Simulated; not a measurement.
# Simulated STM of V monolayer on Ta(100), started ferromagnetic

Aim: Tersoff-Hamann images and vacuum spectra of V monolayer on Ta(100), started ferromagnetic.

Main program and level: unnamed code; plane-wave DFT, PBE, built-in PAW, in the first sound run; inputs show where later runs differ.

## 1. The starting structure

The cell holds 12 atoms: 10 Ta and 2 V. Its edges and angles: a = 4.681 Å, b = 4.681 Å, c = 25.176 Å, α = 90.0°, β = 90.0°, γ = 90.0°. Vacuum lies along c.

Coordinates:

```cif
data_structure
_symmetry_space_group_name_H-M 'P 1'
_symmetry_Int_Tables_number 1
_cell_length_a 4.6810
_cell_length_b 4.6810
_cell_length_c 25.1757
_cell_angle_alpha 90.000
_cell_angle_beta 90.000
_cell_angle_gamma 90.000
_cell_volume 551.65
loop_
_atom_site_label
_atom_site_type_symbol
_atom_site_fract_x
_atom_site_fract_y
_atom_site_fract_z
_atom_site_occupancy
Ta1 Ta 0.00000 0.50000 0.33763 1
Ta2 Ta 0.50000 0.00000 0.33763 1
Ta3 Ta 0.00000 0.00000 0.40337 1
Ta4 Ta 0.50000 0.50000 0.40337 1
Ta5 Ta 0.00000 0.50000 0.46910 1
Ta6 Ta 0.50000 0.00000 0.46910 1
Ta7 Ta 0.00000 0.00000 0.53484 1
Ta8 Ta 0.50000 0.50000 0.53484 1
Ta9 Ta 0.00000 0.50000 0.60058 1
Ta10 Ta 0.50000 0.00000 0.60058 1
V11 V 0.00000 0.00000 0.66237 1
V12 V 0.50000 0.50000 0.66237 1
```

## 2. Relaxation

The structure is relaxed first, because levels and dipoles at a surface follow the positions of the outer atoms.

Contents of input.yaml:

```yaml
crystal:
  lattice:
    - [4.6810468915, 0.0, 0.0]
    - [0.0, 4.6810468915, 0.0]
    - [0.0, 0.0, 25.1757]
  atoms:
    - { symbol: Ta, position: [0.0, 0.5, 0.3376271563] }
    - { symbol: Ta, position: [0.5, 0.0, 0.3376271563] }
    - { symbol: Ta, position: [0.0, 0.0, 0.4033651497] }
    - { symbol: Ta, position: [0.5, 0.5, 0.4033651497] }
    - { symbol: Ta, position: [0.0, 0.5, 0.4691031431] }
    - { symbol: Ta, position: [0.5, 0.0, 0.4691031431] }
    - { symbol: Ta, position: [0.0, 0.0, 0.5348411365] }
    - { symbol: Ta, position: [0.5, 0.5, 0.5348411365] }
    - { symbol: Ta, position: [0.0, 0.5, 0.6005791299] }
    - { symbol: Ta, position: [0.5, 0.0, 0.6005791299] }
    - { symbol: V, position: [0.0, 0.0, 0.6623728437], spin: 3.0 }
    - { symbol: V, position: [0.5, 0.5, 0.6623728437], spin: 3.0 }
magnetization:
  spin_polarized: true
kpoints:
  mp_grid: { grid: [6, 6, 1] }
hamiltonian:
  xc: pbe
scf:
  occupations: { method: fermi_dirac, width: 0.1 }
  convergence: { dr2_threshold: 1.0e-08 }
efield:
  axis: 3
  dipole_correction: true
  ramp_position: 0.97
  ramp_width: 0.06
relax:
  f_tol: 0.015
  max_steps: 90
  constraints: [{ sites: [0, 1, 2, 3] }]
output:
  write_potential: true
  write_density: true
  volumetric_format: npy
```

On the command line:

```
dft run input.yaml --threads 4 --pin off --max-ram 6144MiB --backend cpu --events-out ev --progress --plain --runs-dir out
```

Numbers of over 12 decimals in the logs are rounded to 6 here.

Log:

```text
Engine: dft, x86_64-unknown-linux-gnu
Pseudopotentials: kind: paw
Pseudopotential: Ta, paw, valence charge 13, recommended cutoff 420 eV (normal), Ta.paw
Pseudopotential: V, paw, valence charge 13, recommended cutoff 420 eV (normal), V.paw
Functional definition: PBE
  parameter kappa = 0.804
  parameter beta = 0.066725
  exchange = pbe_x(kappa = kappa, mu = beta*pi^2/3)
  correlation = pbe_c(beta = beta)
Crystal: 12 atoms, lattice volume = 551.655 Å³
Basis set: ecut = 420 eV, 10757 PW (Γ), exchange–correlation on 64×64×360 points (8 copies of the dense FFT grid, shifted against one another)
Bands: 98, of which v1, the nominal top of the filled ones, is band 78 counted from 1 (77 counted from 0)
Symmetry: 16 space group operations
k-points: 10 of 36
Non-local potential: Ta, projectors of the file, l = 0: 3, l = 1: 2, l = 2: 2, l = 3: 1
Non-local potential: V, projectors of the file, l = 0: 3, l = 1: 2, l = 2: 3, l = 3: 1
PAW form: soft (Blöchl's): semilocal exchange-correlation on the pseudo side does not see the compensation charge
PAW one-centre angular grid: Ta, 590 points (default); XC on 64 Gauss nodes
PAW one-centre angular grid: V, 590 points (default); XC on 64 Gauss nodes
Initial density: superposition of atomic densities (neutral atoms: chi_scale 0, normalization atom)
Starting moments: Σ|m| = 6 μB on 2 of 12 sites
Initial wavefunctions: pseudopotential atomic-orbital guess
Functional: x = pbe(κ = 0.804, μ = 0.219515), c = pbe(β = 0.066725)
SCF iter   1: F=—  HF=-105148.964583 eV  |F-HF|=—  |Δ(HF+E_count)|=         —  Δρ=2.87e-2 (↑2.87e-2 ↓2.21e-2)  dr2=1.44e2  dr2_m=1.05e0  M=3.931 μB ∫|m|=5.206 μB  β_m=0.87  ethr=3.10e-3  p=-0.000 e·Å  D=-2.85e-7 V/Å  ΔV_dip=0.00 eV  dr2_dipole=9.66e0  V_vac-E_F(+/−)=7.52/7.52 eV  ⟨swp⟩=10.3  Hψ=9813  notcnv=0
Mixer restart at iter 1: flushing history
efield: sawtooth ramp at fractional position 0.9700 (set: `efield.ramp_position`, or a place that a band, a saddle search or an elastic batch's reference lends), width 0.0600; the density the first Hamiltonian is built on has a dipole p = -0.000 e·Å; the dipole correction subtracts the counter field D = -2.85e-7 V/Å, which shifts the + side's vacuum level by +0.00 eV against the − side's; the planar-averaged density in the ramp window peaks in size at 2.3e-6 e/Å³
preconditioner: auto → LDOS  [metal: Δε(μ)=0.029 eV  Ē_g=4.378 eV  σ=0.100 eV  W_gap=0.07  n_scr=112 (ndim 8)  ℏωp=12.2 eV  f_vac=0.518  D(μ)=9.74/eV (n_scr^D=50)]
spin=Collinear: LDOS preconditioning applied to the charge; magnetization (m = ρ↑ − ρ↓) channel mixes plain (no charge-response kernel on spin).
SCF iter   2: F=—  HF=-105141.176084 eV  |F-HF|=—  |Δ(HF+E_count)|=    7.79e0  Δρ=1.38e-2 (↑1.38e-2 ↓1.16e-2)  dr2=2.97e1  dr2_m=4.16e-2  M=3.919 μB ∫|m|=5.270 μB  β_m=0.40  ethr=3.10e-3  p=-0.181 e·Å  D=-5.95e-2 V/Å  ΔV_dip=1.50 eV  dr2_dipole=1.47e-4  V_vac-E_F(+/−)=5.75/4.26 eV  ⟨swp⟩=5.6  Hψ=4803  notcnv=0  defer=26
density mixer auto → msr1: a metal under ldos (density of states about μ 2.08 of a free-electron gas's, 112 screened modes)
SCF iter   3: F=—  HF=-105140.038702 eV  |F-HF|=—  |Δ(HF+E_count)|=    1.14e0  Δρ=8.86e-3 (↑6.64e-3 ↓8.86e-3)  dr2=1.56e1  dr2_m=4.04e-2  M=3.877 μB ∫|m|=5.278 μB  β_m=0.65  ethr=3.10e-3  p=-0.179 e·Å  D=-5.86e-2 V/Å  ΔV_dip=1.48 eV  dr2_dipole=1.04e1  V_vac-E_F(+/−)=3.94/2.46 eV  ⟨swp⟩=6.4  Hψ=4629  notcnv=0  defer=24
SCF iter   4: F=—  HF=-105139.928384 eV  |F-HF|=—  |Δ(HF+E_count)|=   1.10e-1  Δρ=4.94e-3 (↑4.69e-3 ↓4.94e-3)  dr2=5.50e0  dr2_m=7.79e-3  M=3.599 μB ∫|m|=5.115 μB  β_m=0.66  ethr=3.10e-3  p=0.064 e·Å  D=2.09e-2 V/Å  ΔV_dip=-0.53 eV  dr2_dipole=9.86e-1  V_vac-E_F(+/−)=3.94/4.47 eV  ⟨swp⟩=5.5  Hψ=3508  notcnv=1  defer=5
SCF iter   5: F=—  HF=-105139.968261 eV  |F-HF|=—  |Δ(HF+E_count)|=   3.99e-2  Δρ=3.30e-3 (↑3.15e-3 ↓3.30e-3)  dr2=4.57e0  dr2_m=2.77e-3  M=3.457 μB ∫|m|=5.015 μB  β_m=0.73  ethr=3.10e-3  p=0.096 e·Å  D=3.16e-2 V/Å  ΔV_dip=-0.79 eV  dr2_dipole=1.18e0  V_vac-E_F(+/−)=3.76/4.56 eV  ⟨swp⟩=2.1  Hψ=2253  notcnv=0  defer=3
SCF iter   6: F=—  HF=-105139.914713 eV  |F-HF|=—  |Δ(HF+E_count)|=   5.35e-2  Δρ=2.13e-3 (↑2.11e-3 ↓2.13e-3)  dr2=1.94e0  dr2_m=4.96e-3  M=3.320 μB ∫|m|=4.893 μB  β_m=0.82  ethr=2.93e-3  p=0.113 e·Å  D=3.72e-2 V/Å  ΔV_dip=-0.94 eV  dr2_dipole=8.05e-1  V_vac-E_F(+/−)=3.46/4.40 eV  ⟨swp⟩=1.3  Hψ=1996  notcnv=0  defer=3
SCF iter   7: F=—  HF=-105139.908460 eV  |F-HF|=—  |Δ(HF+E_count)|=         —  Δρ=4.19e-3 (↑4.19e-3 ↓2.95e-3)  dr2=3.40e-2  dr2_m=6.38e-2  M=2.753 μB ∫|m|=4.351 μB  β_m=0.82  ethr=1.24e-3  p=0.070 e·Å  D=2.30e-2 V/Å  ΔV_dip=-0.58 eV  dr2_dipole=9.97e-3  V_vac-E_F(+/−)=3.35/3.93 eV  ⟨swp⟩=3.8  Hψ=2576  notcnv=0  defer=2
SCF iter   8: F=—  HF=-105139.921758 eV  |F-HF|=—  |Δ(HF+E_count)|=   1.33e-2  Δρ=1.61e-3 (↑1.61e-3 ↓1.59e-3)  dr2=7.64e-1  dr2_m=6.78e-3  M=2.595 μB ∫|m|=4.181 μB  β_m=0.82  ethr=2.18e-5  p=0.044 e·Å  D=1.45e-2 V/Å  ΔV_dip=-0.36 eV  dr2_dipole=2.96e-1  V_vac-E_F(+/−)=3.32/3.68 eV  ⟨swp⟩=3.2  Hψ=3915  notcnv=0  defer=2
SCF iter   9: F=—  HF=-105139.908701 eV  |F-HF|=—  |Δ(HF+E_count)|=   1.31e-2  Δρ=1.81e-3 (↑1.81e-3 ↓9.70e-4)  dr2=1.90e-1  dr2_m=7.90e-3  M=2.388 μB ∫|m|=3.975 μB  β_m=0.68  ethr=2.18e-5  p=0.046 e·Å  D=1.52e-2 V/Å  ΔV_dip=-0.38 eV  dr2_dipole=8.73e-2  V_vac-E_F(+/−)=3.44/3.83 eV  ⟨swp⟩=2.0  Hψ=2531  notcnv=0  defer=2
SCF iter  10: F=—  HF=-105139.903764 eV  |F-HF|=—  |Δ(HF+E_count)|=   4.94e-3  Δρ=4.67e-4 (↑4.67e-4 ↓3.87e-4)  dr2=5.46e-2  dr2_m=5.30e-4  M=2.299 μB ∫|m|=3.879 μB  β_m=0.75  ethr=2.18e-5  p=0.051 e·Å  D=1.66e-2 V/Å  ΔV_dip=-0.42 eV  dr2_dipole=3.06e-2  V_vac-E_F(+/−)=3.49/3.91 eV  ⟨swp⟩=2.0  Hψ=2327  notcnv=0  defer=2
SCF iter  11: F=—  HF=-105139.902760 eV  |F-HF|=—  |Δ(HF+E_count)|=   1.00e-3  Δρ=1.53e-4 (↑1.53e-4 ↓9.98e-5)  dr2=6.18e-4  dr2_m=4.87e-5  M=2.228 μB ∫|m|=3.799 μB  β_m=0.81  ethr=2.18e-5  p=0.061 e·Å  D=1.99e-2 V/Å  ΔV_dip=-0.50 eV  dr2_dipole=1.06e-4  V_vac-E_F(+/−)=3.49/3.99 eV  ⟨swp⟩=1.4  Hψ=2014  notcnv=0  defer=2
SCF iter  12: F=—  HF=-105139.902797 eV  |F-HF|=—  |Δ(HF+E_count)|=   3.66e-5  Δρ=1.31e-4 (↑1.31e-4 ↓9.66e-5)  dr2=7.60e-5  dr2_m=6.40e-5  M=2.227 μB ∫|m|=3.792 μB  β_m=0.89  ethr=3.96e-7  p=0.062 e·Å  D=2.02e-2 V/Å  ΔV_dip=-0.51 eV  dr2_dipole=2.27e-7  V_vac-E_F(+/−)=3.48/3.99 eV  ⟨swp⟩=3.0  Hψ=2790  notcnv=0  defer=2
[...]
SCF iter   6: F=—  HF=-105140.390153 eV  |F-HF|=—  |Δ(HF+E_count)|=   3.78e-6  Δρ=1.63e-5 (↑1.63e-5 ↓1.18e-5)  dr2=2.06e-6  dr2_m=7.73e-7  M=0.003 μB ∫|m|=0.008 μB  β_m=0.82  ethr=5.13e-8  p=0.049 e·Å  D=1.59e-2 V/Å  ΔV_dip=-0.40 eV  dr2_dipole=9.09e-8  V_vac-E_F(+/−)=3.57/3.97 eV  ⟨swp⟩=2.0  Hψ=3325  notcnv=0  defer=4
SCF iter   7: F=—  HF=-105140.390155 eV  |F-HF|=—  |Δ(HF+E_count)|=   1.68e-6  Δρ=1.19e-5 (↑7.40e-6 ↓1.19e-5)  dr2=9.38e-7  dr2_m=4.05e-7  M=0.002 μB ∫|m|=0.006 μB  β_m=0.91  ethr=1.32e-9  p=0.049 e·Å  D=1.60e-2 V/Å  ΔV_dip=-0.40 eV  dr2_dipole=1.68e-7  V_vac-E_F(+/−)=3.57/3.97 eV  ⟨swp⟩=3.0  Hψ=3919  notcnv=0  defer=4
SCF iter   8: F=—  HF=-105140.390155 eV  |F-HF|=—  |Δ(HF+E_count)|=   2.41e-7  Δρ=6.36e-6 (↑6.36e-6 ↓5.69e-6)  dr2=5.50e-7  dr2_m=1.47e-7  M=0.001 μB ∫|m|=0.003 μB  β_m=0.95  ethr=6.01e-10  p=0.049 e·Å  D=1.61e-2 V/Å  ΔV_dip=-0.41 eV  dr2_dipole=1.93e-7  V_vac-E_F(+/−)=3.57/3.97 eV  ⟨swp⟩=2.8  Hψ=3598  notcnv=0  defer=4
SCF iter   9: F=—  HF=-105140.390155 eV  |F-HF|=—  |Δ(HF+E_count)|=   3.36e-8  Δρ=3.98e-6 (↑3.56e-6 ↓3.98e-6)  dr2=9.01e-8  dr2_m=6.15e-8  M=0.001 μB ∫|m|=0.002 μB  β_m=0.94  ethr=3.52e-10  p=0.049 e·Å  D=1.61e-2 V/Å  ΔV_dip=-0.41 eV  dr2_dipole=5.91e-10  V_vac-E_F(+/−)=3.57/3.97 eV  ⟨swp⟩=2.0  Hψ=3444  notcnv=0  defer=4
SCF iter  10: F=—  HF=-105140.390155 eV  |F-HF|=—  |Δ(HF+E_count)|=   2.01e-8  Δρ=2.53e-6 (↑2.53e-6 ↓1.24e-6)  dr2=2.12e-8  dr2_m=1.64e-8  M=0.000 μB ∫|m|=0.001 μB  β_m=0.97  ethr=5.78e-11  p=0.049 e·Å  D=1.61e-2 V/Å  ΔV_dip=-0.41 eV  dr2_dipole=5.89e-10  V_vac-E_F(+/−)=3.57/3.97 eV  ⟨swp⟩=2.9  Hψ=3694  notcnv=0  defer=4
SCF iter  11: F=—  HF=-105140.390155 eV  |F-HF|=—  |Δ(HF+E_count)|=   8.22e-9  Δρ=5.46e-7 (↑4.11e-7 ↓5.46e-7)  dr2=3.79e-9  dr2_m=6.81e-10  M=-0.000 μB ∫|m|=0.000 μB  β_m=0.90  ethr=1.36e-11  p=0.049 e·Å  D=1.61e-2 V/Å  ΔV_dip=-0.41 eV  dr2_dipole=1.21e-10  V_vac-E_F(+/−)=3.57/3.97 eV  ⟨swp⟩=3.1  Hψ=4015  notcnv=0  defer=4
SCF iter  12: F=-105140.390155 eV  HF=-105140.390155 eV  |F-HF|=4.22e-10  |Δ(HF+E_count)|=  7.86e-10  Δρ=1.82e-7 (↑1.71e-7 ↓1.82e-7)  dr2=9.65e-10  dr2_m=8.84e-11  M=-0.000 μB ∫|m|=0.000 μB  ethr=2.43e-12  p=0.049 e·Å  D=1.61e-2 V/Å  ΔV_dip=-0.41 eV  dr2_dipole=1.60e-10  V_vac-E_F(+/−)=3.57/3.97 eV  ⟨swp⟩=6.8  Hψ=12157  notcnv=0
the starting moments were not kept: the SCF closed with an absolute magnetisation of 8.2e-5 μB, where they sum to 6 μB in size (2 sites). That is at most 0.1 of that sum. Measured as dr2_m measures the in/out step, that magnetisation stands 4.2e-10 eV from none, at or under the dr2_threshold of 1.0e-8 eV: it is no larger than a step whose dr2_m would equal this threshold.
SCF 4 converged in 12 iterations: F = -105140.390155 eV  dr2 = 9.65e-10
relax step   4: F+E_penalty+E_count = -105140.39015509 eV  Δ(F+E_penalty+E_count) = -8.220e-3 eV  max|allowed force component| = 1.070e-2 eV/Å  Δτ_max = 0.0402 Å  (12 SCF iters, accepted)
NSCF: frozen V_eff on 10 k-points
the search or the solves at the SCF's close seem to have found levels that the self-consistency loop had missed (the run counts 3). By its estimate they hold under 1e-12 electrons; where the run keeps them, the occupations were computed again with them
WARN: The output density's exchange-correlation potential varies sharply where the density is thin. Do not read a vacuum level from v_tot or v_xc, or from such a field of the output density. On a cell that repeats whose density bears no net charge and no dipole along the vacuum's axis use v_es (v_loc + v_h of the components); under efield.dipole_correction with no amplitude use v_es + v_field, which holds any externa [...]
SCF converged after 12 iterations
Magnetization: -0.0000 μB (78.0000 up, 78.0000 down)
Absolute magnetization: 0.0001 μB (∫|ρ↑−ρ↓|, with the PAW one-centre terms)
Spin contamination: 0.0000 ħ² per cell (⟨S²⟩ above its minimum at these occupations)
Per-site moments (μB) at R_I (Å): [(-1.6670063294068078e-6, 1.182449), (-1.6670063294068076e-6, 1.182449), (7.021456821821725e-8, 1.173678), (7.021456821821729e-8, 1.173678), (6.737826047454949e-7, 1.173678), (6.737826047454951e-7, 1.173678), (5.696432500496215e-7, 1.188181), (5.696432500496217e-7, 1.188181), (5.425348851635403e-6, 1.097921), (5.425348851635403e-6, 1.097921), (-1.2325401894021961e-5, 1.097921), (-1.232540189402196e-5, 1.097921)]
Free energy (F): -105140.390155 eV
Harris-Foulkes:  -105140.390155 eV  (|F-HF|=4.22e-10)
Internal energy: -105139.987748 eV  (E = F + TS)
E sigma→0 (E₀):  -105140.188951 eV
Entropy (-TS):   -0.402407 eV (-33.534 meV/atom)
Fermi energy:    4.767200 eV
Dipole field:    D = 0.016107 V/Å  (p = 0.049103 e·Å, saw-weighted, corrected)
Work function:   Φ+ = 3.5691 eV   Φ− = 3.9746 eV
Levels:          The Fermi level and band energies are counted from a zero that moves with the ramp; work functions are not
--- Per-component energies (eV) ---
  E_band       = -3473.481168
  E_kinetic    = 4309.375661
  E_local      = -168525.502864  (includes V_loc(G=0)·N_el)
  E_nonlocal   = 60.697595
  E_hartree    = 82280.393861
  E_xc         = -2432.609582
  E_vxc        = -2353.818330  (∫ρ·V_xc dr)
  E_paw        = -86191.568994  (= ΣΔE_a)
  E_vpaw       = -1525.037137  (= ΣTr[D̂ρ^β])
  E_aug_tail   = 0.001974  (compensation charges beyond the density's cutoff)
  E_efield     = 0.000395  (sawtooth field / dipole correction)
  E_vefield    = 0.011213  (∫n·V_field dr)
  E_ewald      = 65359.224206
  E_smearing   = -0.402407  (= −TS)
  E_closure    = 0.000000  (closes the sum)
  Σ components = -105140.390155   (vs F -105140.390155, Δ=0.00e0)
--- Forces (eV/Å), atoms counted from 1 ---
  atom   1  Ta    -0.00000000     0.00000000     1.22883372
  atom   2  Ta    -0.00000000     0.00000000     1.22883372
  atom   3  Ta    -0.00000000     0.00000000    -1.23167927
  atom   4  Ta    -0.00000000     0.00000000    -1.23167927
  atom   5  Ta     0.00000000     0.00000000    -0.01069595
  atom   6  Ta     0.00000000    -0.00000000    -0.01069595
  atom   7  Ta    -0.00000000     0.00000000     0.00481020
  atom   8  Ta    -0.00000000     0.00000000     0.00481020
  atom   9  Ta    -0.00000000     0.00000000     0.00104723
  atom  10  Ta    -0.00000000     0.00000000     0.00104723
  atom  11  V      0.00000000     0.00000000     0.00766959
  atom  12  V      0.00000000     0.00000000     0.00766959
  max |Σ_I F_I| component: 2.90e-5 eV/Å
--- Band table (eV; the first three rows and the last of 20) ---
  k-point 0 ↑: bands = [... 74 lower, 4.9500, 4.9591, 4.9591, 5.1659, 5.1659, 5.2981, 5.2981, 5.4312, ... 16 higher]
  k-point 1 ↑: bands = [... 74 lower, 4.5103, 4.7016, 4.9003, 4.9509, 5.0106, 5.2045, 5.2898, 5.3177, ... 16 higher]
  k-point 2 ↑: bands = [... 74 lower, 4.0953, 4.1780, 4.3556, 4.4381, 4.7678, 5.0471, 5.1418, 5.1590, ... 16 higher]
  k-point 9 ↓: bands = [... 74 lower, 4.0751, 4.0751, 4.9288, 4.9288, 5.1155, 5.1155, 5.2356, 5.2356, ... 16 higher]
--- Relaxed structure (4 steps of the walk, 4 accepted, 0 SCFs on fresh bases) ---
  F+E_penalty+E_count = -105140.39015509 eV   max|allowed force component| = 1.070e-2 eV/Å
  atoms:
    - { symbol: Ta, position: [0.0, 0.5, 0.337627] }
    - { symbol: Ta, position: [0.5, 0.0, 0.337627] }
    - { symbol: Ta, position: [0.0, 0.0, 0.403365] }
    - { symbol: Ta, position: [0.5, 0.5, 0.403365] }
    - { symbol: Ta, position: [0, 0.5, 0.467629] }
    - { symbol: Ta, position: [0.5, 0, 0.467629] }
    - { symbol: Ta, position: [0, 0, 0.535557] }
    - { symbol: Ta, position: [0.5, 0.5, 0.535557] }
    - { symbol: Ta, position: [0, 0.5, 0.602246] }
    - { symbol: Ta, position: [0.5, 0, 0.602246] }
    - { symbol: V, position: [0, 0, 0.652587] }
    - { symbol: V, position: [0.5, 0.5, 0.652587] }
```

The job ended after 2 min (4 threads of AMD EPYC 7R13 (Zen 3), shared host; peak memory 1.8 GiB).

Step by step:

```
step  energy less that of the first step (eV)  largest force component (eV/Å)
   1                                   0.0000                          1.2883
   2                                  -0.3895                          0.6918
   3                                  -0.4791                          0.1415
   4                                  -0.4874                          0.0107
```

The run keeps the 16 symmetry operations that it works with, so distortions that break them were not tested.

The atoms that moved most (Å):

```
atom     dx     dy      dz  length
 V11  0.000  0.000  -0.246   0.246
 V12  0.000  0.000  -0.246   0.246
 Ta9  0.000  0.000   0.042   0.042
Ta10  0.000  0.000   0.042   0.042
 Ta6  0.000  0.000  -0.037   0.037
 Ta5  0.000  0.000  -0.037   0.037
 Ta8  0.000  0.000   0.018   0.018
 Ta7  0.000  0.000   0.018   0.018
```

This step gave:

```yaml
energy_at_zero_smearing: -105140.1890 eV
work_function_upper_face: 3.569 eV
work_function_lower_face: 3.975 eV
dipole_along_the_normal: 0.04910 e·Å
step_between_the_vacuum_levels: -0.4055 eV
```

The relaxation took 4 steps and lowered the energy by 0.49 eV; the largest force on the free atoms ends at 0.011 eV/Å.

The work function of the upper face is 3.57 eV.

(Continued in part 2 of 3.)

[Logs are printed without paths, hosts, clocks, repeated set-up lines and the standing remarks that a program may print on its own settings, such as how far it seeks lower states.]

[Hosts, paths, dates, database ids (printed as entryN), source tags and the programs' standing remarks are cut or masked in the printed files.]
